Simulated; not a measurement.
## How settings change the result for amorphous carbon (208 atoms)

Aim: see how far forces, energy and pressure of amorphous carbon (208 atoms) move when the settings change, and what each change costs. A setting counts as converged where the r.m.s. difference of forces stays under 1 % of the r.m.s. force.

Method: Kohn-Sham DFT, PBE, PAW (set soft_2), plane waves.

## Step 1: Set-up

The cell holds 208 atoms: 208 C. Its edges and angles: a = 11.642 Å, b = 11.642 Å, c = 11.642 Å, α = 90.0°, β = 90.0°, γ = 90.0°. 208 atoms (208 C) placed at random at 2.63 g/cm³, melted at 6000 K for 10 ps at fixed volume with the Erhart-Albe potential (Erhart and Albe, Phys. Rev. B 71, 035211 (2005)). Quenched from 6000 K to 700 K at 200 K/ps and fixed volume, held 5 ps.

What the set-up can't give: The quench rate of 200 K/ps far exceeds what a furnace or splat quench reaches, so expect more defects and frozen-in strain than in a real sample. The starting topology of bonds comes from the classical model, and needn't be the one that DFT or experiment would give. Only the Γ point is sampled in the main run, in a cell whose shortest periodic width is 12 Å.

## Step 2: Plane-wave single point

The first run fixes the reference, at a cutoff of 420 eV.

input.yaml reads:

```yaml
crystal:
  lattice:
    - [11.6422, 0.0, 0.0]
    - [0.0, 11.6422, 0.0]
    - [0.0, 0.0, 11.6422]
  atoms:
    - { symbol: C, position: [0.03363, 0.83298, 0.162] }
    - { symbol: C, position: [0.35632, 0.14243, 0.00881] }
    - { symbol: C, position: [0.33911, 0.21688, 0.67737] }
    - { symbol: C, position: [0.93321, 0.08306, 0.2996] }
    - { symbol: C, position: [0.1489, 0.87419, 0.173] }
    - { symbol: C, position: [0.80758, 0.77953, 0.75153] }
    - { symbol: C, position: [0.75794, 0.37604, 0.14225] }
    - { symbol: C, position: [0.85293, 0.34292, 0.40099] }
    - { symbol: C, position: [0.8595, 0.99639, 0.53553] }
    - { symbol: C, position: [0.9565, 0.42123, 0.53722] }
    - { symbol: C, position: [0.65954, 0.04512, 0.9503] }
    - { symbol: C, position: [0.17066, 0.29019, 0.06894] }
    - { symbol: C, position: [0.61387, 0.40298, 0.79852] }
    - { symbol: C, position: [0.39888, 0.8883, 0.43842] }
    - { symbol: C, position: [0.38446, 0.84675, 0.67147] }
    - { symbol: C, position: [0.19163, 0.62596, 0.49154] }
    - { symbol: C, position: [0.0714, 0.82532, 0.44132] }
    - { symbol: C, position: [0.12326, 0.85651, 0.55418] }
    - { symbol: C, position: [0.06647, 0.9211, 0.35668] }
    - { symbol: C, position: [0.40861, 0.42014, 0.74481] }
    - { symbol: C, position: [0.55445, 0.3525, 0.05951] }
    - { symbol: C, position: [0.53145, 0.16903, 0.59879] }
    - { symbol: C, position: [0.5488, 0.51903, 0.38663] }
    - { symbol: C, position: [0.31308, 0.20463, 0.45827] }
    - { symbol: C, position: [0.67336, 0.81773, 0.56922] }
    - { symbol: C, position: [0.58872, 0.63683, 0.40735] }
    - { symbol: C, position: [0.5213, 0.10916, 0.70518] }
    - { symbol: C, position: [0.71789, 0.65423, 0.39481] }
    - { symbol: C, position: [0.12244, 0.81115, 0.76472] }
    - { symbol: C, position: [0.84271, 0.69317, 0.01196] }
    - { symbol: C, position: [0.09691, 0.26364, 0.46854] }
    - { symbol: C, position: [0.90362, 0.97193, 0.79185] }
    [... 170 atom lines left out ...]
    - { symbol: C, position: [0.04969, 0.12415, 0.11388] }
    - { symbol: C, position: [0.30418, 0.02533, 0.82345] }
    - { symbol: C, position: [0.13668, 0.53037, 0.30364] }
    - { symbol: C, position: [0.95393, 0.63967, 0.50828] }
    - { symbol: C, position: [0.47176, 0.55597, 0.87927] }
    - { symbol: C, position: [0.31854, 0.50451, 0.70965] }
kpoints:
  mp_grid: { grid: [1, 1, 1] }
hamiltonian:
  xc: pbe
scf:
  occupations: { method: fermi_dirac, width: 0.025 }
output:
  forces: true
  stress: true
  populations: intrinsic
  dos:
    method: { smearing: { sigma: 0.08 } }
    de: 0.1
    projected: { site_lists: { C: [C] } }
  eigenvalues: true
  write_density: true
  write_potential: true
  volumetric_format: npy
  elf: true
```

Started as:

```
dft run input.yaml --threads 8 --pin off --max-ram 15872MiB --backend cpu --events-out ev --progress --plain --runs-dir out
```

Numbers of over 12 decimals in the logs are rounded to 6 here.

The log of the run:

```text
Engine: dft, x86_64-unknown-linux-gnu
Pseudopotentials: kind: paw
Pseudopotential: C, paw, valence charge 4, recommended cutoff 420 eV (normal), C.paw
[... 5 lines on functional and potentials left out ...]
Crystal: 208 atoms, lattice volume = 1577.993 Å³
Basis set: ecut = 420 eV, 31031 PW (Γ), exchange–correlation on 160×160×160 points (8 copies of the dense FFT grid, shifted against one another)
Bands: 624, of which v1, the nominal top of the filled ones, is band 416 counted from 1 (415 counted from 0)
Symmetry: 1 space group operations
Space group: P1 (ITA 1), of the structure as read, at distance tolerance 1.2e-4 Å
k-points: 1
[... 3 lines on functional and potentials left out ...]
Initial density: superposition of atomic densities (neutral atoms: chi_scale 0, normalization atom), corrected by the library's trained network
Initial wavefunctions: pseudopotential atomic-orbital guess
Functional: x = pbe(κ = 0.804, μ = 0.219515), c = pbe(β = 0.066725)
SCF iter   1: F=—  HF=-51979.037301 eV  |F-HF|=—  |Δ(HF+E_count)|=         —  Δρ=1.56e-2  dr2=7.18e0  ethr=1.77e-3  ⟨swp⟩=6.0  Hψ=2509  notcnv=0  defer=173
preconditioner: auto → Kerker (q_TF=auto, 2.452 Å⁻¹)  [metal: Δε(μ)=0.017 eV  Ē_g=14.141 eV  σ=0.025 eV  W_gap=0.17  n_scr=388 (ndim 8)  ℏωp=27.0 eV  f_vac=0.004  D(μ)=58.12/eV (n_scr^D=460)]
SCF iter   2: F=—  HF=-51978.448439 eV  |F-HF|=—  |Δ(HF+E_count)|=   5.89e-1  Δρ=8.10e-3  dr2=2.66e0  ethr=8.63e-4  ⟨swp⟩=1.0  Hψ=718  notcnv=0  defer=173
SCF iter   3: F=—  HF=-51978.125683 eV  |F-HF|=—  |Δ(HF+E_count)|=   3.23e-1  Δρ=1.80e-3  dr2=1.66e-1  ethr=3.20e-4  ⟨swp⟩=3.0  Hψ=741  notcnv=0  defer=178
SCF iter   4: F=—  HF=-51978.107474 eV  |F-HF|=—  |Δ(HF+E_count)|=   1.82e-2  Δρ=6.30e-4  dr2=2.36e-2  ethr=1.99e-5  ⟨swp⟩=3.0  Hψ=761  notcnv=0  defer=178
SCF iter   5: F=—  HF=-51978.106143 eV  |F-HF|=—  |Δ(HF+E_count)|=   1.33e-3  Δρ=2.95e-4  dr2=3.51e-3  ethr=2.83e-6  ⟨swp⟩=2.0  Hψ=497  notcnv=0  defer=178
SCF iter   6: F=—  HF=-51978.106143 eV  |F-HF|=—  |Δ(HF+E_count)|=   9.06e-7  Δρ=1.14e-4  dr2=5.08e-4  ethr=4.22e-7  ⟨swp⟩=3.0  Hψ=854  notcnv=0  defer=178
SCF iter   7: F=—  HF=-51978.106189 eV  |F-HF|=—  |Δ(HF+E_count)|=   4.68e-5  Δρ=3.24e-5  dr2=5.38e-5  ethr=6.11e-8  ⟨swp⟩=3.0  Hψ=657  notcnv=0  defer=178
SCF iter   8: F=—  HF=-51978.106269 eV  |F-HF|=—  |Δ(HF+E_count)|=   7.96e-5  Δρ=1.28e-5  dr2=8.39e-6  ethr=6.47e-9  ⟨swp⟩=3.0  Hψ=1036  notcnv=0  defer=178
SCF iter   9: F=—  HF=-51978.106270 eV  |F-HF|=—  |Δ(HF+E_count)|=   6.70e-7  Δρ=5.78e-6  dr2=1.27e-6  ethr=1.01e-9  ⟨swp⟩=2.0  Hψ=525  notcnv=0  defer=178
SCF iter  10: F=—  HF=-51978.106270 eV  |F-HF|=—  |Δ(HF+E_count)|=   1.15e-7  Δρ=2.59e-6  dr2=2.22e-7  ethr=1.53e-10  ⟨swp⟩=3.0  Hψ=839  notcnv=0  defer=178
SCF iter  11: F=-51978.106270 eV  HF=-51978.106270 eV  |F-HF|=1.18e-8  |Δ(HF+E_count)|=   2.08e-8  Δρ=8.82e-7  dr2=3.20e-8  ethr=1.20e-11  ⟨swp⟩=19.0  Hψ=5107  notcnv=0
SCF 1 converged in 11 iterations: F = -51978.106270 eV  dr2 = 3.20e-8
  greatest PAW one-centre occupation: 0.690 electrons in one spin orbital (limit 2), on the C atom at site 191 (counted from 0), in its partial waves of l = 0
SCF converged after 11 iterations
Free energy (F): -51978.106270 eV
Harris-Foulkes:  -51978.106270 eV  (|F-HF|=1.18e-8)
Internal energy: -51977.979786 eV  (E = F + TS)
E sigma→0 (E₀):  -51978.043028 eV
Entropy (-TS):   -0.126483 eV (-0.608 meV/atom)
Fermi energy:    9.046346 eV
--- Per-component energies (eV) ---
  E_band       = 253.261716
  E_kinetic    = 18479.304659
  E_local      = -22662.840159  (includes V_loc(G=0)·N_el)
  E_nonlocal   = 5585.353943
  E_hartree    = 6204.630583
  E_xc         = -9878.048527
  E_vxc        = -12233.849655  (∫ρ·V_xc dr)
  E_paw        = -20590.205687  (= ΣΔE_a)
  E_vpaw       = -1323.970862  (= ΣTr[D̂ρ^β])
  E_aug_tail   = 0.001489  (compensation charges beyond the density's cutoff)
  E_ewald      = -29116.176088
  E_smearing   = -0.126483  (= −TS)
  E_closure    = -0.000000  (closes the sum)
  Σ components = -51978.106270   (vs F -51978.106270, Δ=0.00e0)
--- Forces (eV/Å), atoms counted from 1 ---
  atom   1  C     -0.95746042     0.37941420    -1.60749371
  atom   2  C      0.78466867    -0.37193977    -0.28327578
  atom   3  C      1.16072757     1.53428776    -1.84056578
  atom   4  C     -0.93638729    -2.39109936    -0.44675581
  atom   5  C      0.42358375     2.29860691     2.55681221
  atom   6  C     -2.19411176    -1.97044797     3.24817432
  atom   7  C     -0.10080965     1.18015405    -3.37799963
  atom   8  C     -0.61088436     1.27499740    -3.67904006
  atom   9  C      0.98099077    -0.38865264    -0.93527432
  atom  10  C      1.49319129     0.56831301    -0.54050665
  atom  11  C     -2.77679964    -0.48364139     1.32407308
  atom  12  C      0.70067962     2.90425788    -0.90632054
  atom  13  C      1.73560688    -1.34691130    -0.44215962
  atom  14  C     -1.63082546     2.13096303    -0.59757616
[...]
atom 207  C      1.43337637     2.06221217     2.67617772
  atom 208  C      2.65651910     0.88243614     0.47466924
  max |Σ_I F_I| component: 2.10e-5 eV/Å
--- Stress (GPa, compression-positive) ---
       -5.471944       1.980731       2.997020
        1.980730     -12.904914      -1.696527
        2.997020      -1.696527     -13.229328
  P = ⅓ Tr σ = -10.5354 GPa (-105.354 kbar)
--- Band table (eV) ---
  k-point 0: bands = ["-11.2683", "-10.9227", "-10.6756", "-10.3931", [... 608 levels ...], "18.4040", "18.4367", "18.4712", "18.4900", "18.5377", "18.5499", "18.5764", "18.6214", "18.6493", "18.6643", "18.7001", "18.7219"]
--- intrinsic populations: 208 sites ---
  site symbol       q [e]
     0      C      4.0161
     1      C      3.9641
     2      C      3.9814
[...]
207      C      3.9888
  spilling = 0.000000 (of n_electrons = 832.000000)
```

It took 15 s on 8 threads of Intel Xeon 6975P-C (Granite Rapids), shared host; peak memory 2.7 GiB.

Reading the cycles: dr2 is the Hartree energy of the density residual (eV), the measure of convergence; HF is the Harris–Foulkes estimate of the energy, which meets the free energy F at convergence.

The run gave:

* free energy: -51978.1063 eV
* free energy per atom: -249.8947 eV/atom
* SCF cycles: 11
* pressure: -10.54 GPa
* r.m.s. force component: 1.571 eV/Å
* longest force: 7.087 eV/Å
* Fermi energy: 9.046 eV
* levels partly filled by over 2 per cent: 6

The r.m.s. force component of 1.6 eV/Å and the pressure of -11 GPa set the scale for the differences below.

## Step 3: Cutoff 200 eV

The basis is cut, and this run measures the price in accuracy. It goes from 420 to 200 eV.

input.yaml, the sections that differ from step 2:

```yaml
output:
  forces: true
  stress: true
  populations: true
  dos:
    method: { smearing: { sigma: 0.1 } }
    de: 0.1
    projected: { site_lists: { C: [C] } }
  eigenvalues: true
basis:
  ecutwfc: "200 eV"
# crystal, kpoints, hamiltonian, scf: as in step 2
```

The log of the run:

```text
Warning: basis.ecutwfc = 200 eV is below the records' recommended 420 eV, and the density's cutoff is lower with it unless basis.ecutrho_ratio is high enough to keep the records' density cutoff: compare with a run at a higher cutoff
[...]
Crystal: 208 atoms, lattice volume = 1577.993 Å³
Basis set: ecut = 200 eV, 10131 PW (Γ), exchange–correlation on 108×108×108 points (8 copies of the dense FFT grid, shifted against one another)
Bands: 624, of which v1, the nominal top of the filled ones, is band 416 counted from 1 (415 counted from 0)
Symmetry: 1 space group operations
[...]
k-points: 1
[...]
SCF iter   1: F=—  HF=-51653.596599 eV  |F-HF|=—  |Δ(HF+E_count)|=         —  Δρ=6.15e-2  dr2=2.70e1  ethr=1.77e-3  ⟨swp⟩=5.0  Hψ=2509  notcnv=0  defer=177
[...]
SCF iter  11: F=-51648.092662 eV  HF=-51648.092662 eV  |F-HF|=3.85e-8  |Δ(HF+E_count)|=   1.35e-8  Δρ=2.52e-6  dr2=9.86e-8  ethr=1.20e-11  ⟨swp⟩=16.0  Hψ=3731  notcnv=0
SCF 1 converged in 11 iterations: F = -51648.092662 eV  dr2 = 9.86e-8
[...]
SCF converged after 11 iterations
Free energy (F): -51648.092662 eV
[...]
Internal energy: -51647.961938 eV  (E = F + TS)
E sigma→0 (E₀):  -51648.027300 eV
Entropy (-TS):   -0.130724 eV (-0.628 meV/atom)
Fermi energy:    9.400222 eV
[...]
--- Forces (eV/Å), atoms counted from 1 ---
  atom   1  C     -1.23097889     0.08558633    -1.13260491
  atom   2  C      0.16028386     0.52912989    -0.52741902
  atom   3  C      1.24972309     1.34361411    -1.17126914
  atom   4  C     -0.98475457    -2.13673601    -0.49963648
  atom   5  C      0.40971812     2.33222961     2.48948630
  atom   6  C     -2.43324229    -1.26720335     2.30991455
  atom   7  C     -0.33158928     1.25859925    -2.17908223
  atom   8  C     -0.27521867     1.37669300    -2.93538936
  atom   9  C      1.13990859    -0.50335744    -0.74216121
  atom  10  C      1.39478975     0.39850777    -0.77703038
  atom  11  C     -2.64643164     0.05471932     0.54207847
  atom  12  C      0.75273576     2.55914310    -0.57906094
  atom  13  C      1.71495909    -1.24331842    -0.02468883
  atom  14  C     -1.60917134     2.38059581    -0.31349939
[...]
atom 207  C      0.86212944     1.91572674     2.31082315
  atom 208  C      2.77961352     1.25130236     0.49166851
  max |Σ_I F_I| component: 6.15e-5 eV/Å
--- Stress (GPa, compression-positive) ---
       17.388070       2.479070       1.122993
        2.479070      12.104238      -1.254129
        1.122993      -1.254130       9.484767
  P = ⅓ Tr σ = 12.9924 GPa (129.924 kbar)
--- Band table (eV) ---
[...]
--- Löwdin populations: 208 sites ---
  site symbol       q [e]
     0      C      3.9877
     1      C      3.9293
     2      C      3.9507
[...]
207      C      3.9632
  spilling = 0.007208 (of n_electrons = 832.000000)
```

Run time: 7.6 s. Hardware: 8 threads; peak memory 1.3 GiB.

The program notes that the cutoff lies under the one recommended for these potentials.

Forces differ from the reference by 377 meV/Å r.m.s., 24 % of their size, far over a tolerance of 1 %; the energy by +1587 meV/atom and the pressure by +24 GPa. The setting is coarser than the default on purpose.

## Step 4: Dispersion D4

Semilocal functionals miss long-range dispersion, so a term for it is added. Such a term doesn't depend on the density, so the levels stay.

This step: Kohn-Sham DFT, PBE+D4, PAW (set soft_2), plane waves.

input.yaml, the sections that differ from step 3:

```yaml
hamiltonian:
  xc: pbe
  dispersion: d4
output:
  forces: true
  stress: true
  populations: true
  dos:
    method: { smearing: { sigma: 0.15 } }
    de: 0.1
    projected: { site_lists: { C: [C] } }
  eigenvalues: true
# crystal, kpoints, scf: as in step 3
# basis: removed
```

The log of the run:

```text
[...]
Crystal: 208 atoms, lattice volume = 1577.993 Å³
Basis set: ecut = 420 eV, 31031 PW (Γ), exchange–correlation on 160×160×160 points (8 copies of the dense FFT grid, shifted against one another)
Bands: 624, of which v1, the nominal top of the filled ones, is band 416 counted from 1 (415 counted from 0)
Symmetry: 1 space group operations
[...]
k-points: 1
[...]
SCF iter   1: F=—  HF=-52020.772907 eV  |F-HF|=—  |Δ(HF+E_count)|=         —  Δρ=1.56e-2  dr2=7.18e0  ethr=1.77e-3  ⟨swp⟩=6.0  Hψ=2509  notcnv=0  defer=173
[...]
SCF iter  10: F=—  HF=-52019.841876 eV  |F-HF|=—  |Δ(HF+E_count)|=   1.15e-7  Δρ=2.59e-6  dr2=2.22e-7  ethr=1.53e-10  ⟨swp⟩=3.0  Hψ=839  notcnv=0  defer=178
SCF iter  11: F=-52019.841876 eV  HF=-52019.841876 eV  |F-HF|=1.18e-8  |Δ(HF+E_count)|=   2.09e-8  Δρ=8.81e-7  dr2=3.20e-8  ethr=1.20e-11  ⟨swp⟩=15.0  Hψ=3486  notcnv=0
WARN: dispersion: an atom stands within reach of a switch of its C6 between two reference coordination numbers of its element: through that C6 alone, e_disp changes by 0.025 eV or more while the distances to its neighbours run over a stretch of 0.05 Å that contains this geometry (sites counted from 0 in the run's list of atoms or, [...]
SCF 1 converged in 11 iterations: F = -52019.841876 eV  dr2 = 3.20e-8
[...]
SCF converged after 11 iterations
Free energy (F): -52019.841876 eV
[...]
Internal energy: -52019.715393 eV  (E = F + TS)
E sigma→0 (E₀):  -52019.778634 eV
Entropy (-TS):   -0.126483 eV (-0.608 meV/atom)
Fermi energy:    9.046346 eV
[...]
Σ components = -52019.841876   (vs F -52019.841876, Δ=0.00e0)
--- Forces (eV/Å), atoms counted from 1 ---
  atom   1  C     -0.95944712     0.37445942    -1.60637879
  atom   2  C      0.78691240    -0.37894147    -0.27617860
  atom   3  C      1.15840802     1.53674030    -1.84803548
  atom   4  C     -0.93245144    -2.39274318    -0.44428587
[...]
atom 208  C      2.74214553     0.76466796     0.67260915
  max |Σ_I F_I| component: 1.87e-5 eV/Å
--- Stress (GPa, compression-positive) ---
       -9.198690       1.998007       2.982930
        1.998007     -16.619544      -1.682772
        2.982930      -1.682772     -16.961455
  P = ⅓ Tr σ = -14.2599 GPa (-142.599 kbar)
--- Band table (eV) ---
[...]
--- Löwdin populations: 208 sites ---
  site symbol       q [e]
     0      C      3.9873
     1      C      3.9380
     2      C      3.9503
[...]
207      C      3.9635
  spilling = 0.007063 (of n_electrons = 832.000000)
```

It took 15 s on 8 threads; peak memory 2.7 GiB; 1.8 min of CPU time.

The program notes that the dispersion model switches parameters near this geometry.

Forces differ from the reference by 28 meV/Å r.m.s., 1.8 % of their size; the pressure by -3.7 GPa. The program warns that the dispersion model switches parameters near this geometry, so part of the change in forces and pressure may be an artefact.

[end of part 1 of 3]

[Logs are printed without paths, hosts, clocks, repeated set-up lines and the standing remarks that a program may print on its own settings, such as how far it seeks lower states.]

[Hosts, paths, dates, database ids (printed as entryN), source tags and the programs' standing remarks are cut or masked in the printed files.]
